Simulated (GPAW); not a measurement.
Entries from a set of simulations; values are calculated unless marked as measured.

```
! title: Zr2NS2 MXene monolayer: simulated STM images
! method: GPAW, PAW setups; slab in vacuum (and 1 further level or step)
! program: GPAW 26.7.0
! settings of one run: mode pw, cutoff 500 eV, PBE, k mesh (12, 12), fermi-dirac smearing, smearing width 0.05 eV, nbands 160, dipole on, probe 5.8 Å, height 4 Å, vac 8 Å, STM (-1.5, 2) V
! cost: 2 runs, 24 min in all on 1 thread of Arm Neoverse V1, shared host (the runs of this entry)
! notes: The cell holds an odd number of electrons, so without spin polarisation it must come out metallic and without a moment, whatever its true state. The layer’s cell and atoms come from the relaxation; spin-orbit coupling and temperature are left out.
! work function, upper and lower face: 5.774 and 5.767 eV
! dipole along the normal: -3.9e-4 e Å
! corrugation at -1.5 V: 0.213 Å
! corrugation at 2 V: 0.122 Å
CELL_PARAMETERS angstrom
3.41454 0.00000 0.00000
-1.70727 2.95708 0.00000
0.00000 0.00000 21.74330
ATOMIC_POSITIONS crystal
S 0.33333 0.66666 0.36793
Zr 0.66667 0.33333 0.44051
N 0.00000 0.00000 0.50000
Zr 0.33333 0.66666 0.55949
S 0.66667 0.33333 0.63207
```

[Logs are printed without paths, hosts, clocks, repeated set-up lines and the standing remarks that a program may print on its own settings, such as how far it seeks lower states.]

[Hosts, paths, dates, database ids (printed as entryN), source tags and the programs' standing remarks are cut or masked in the printed files.]
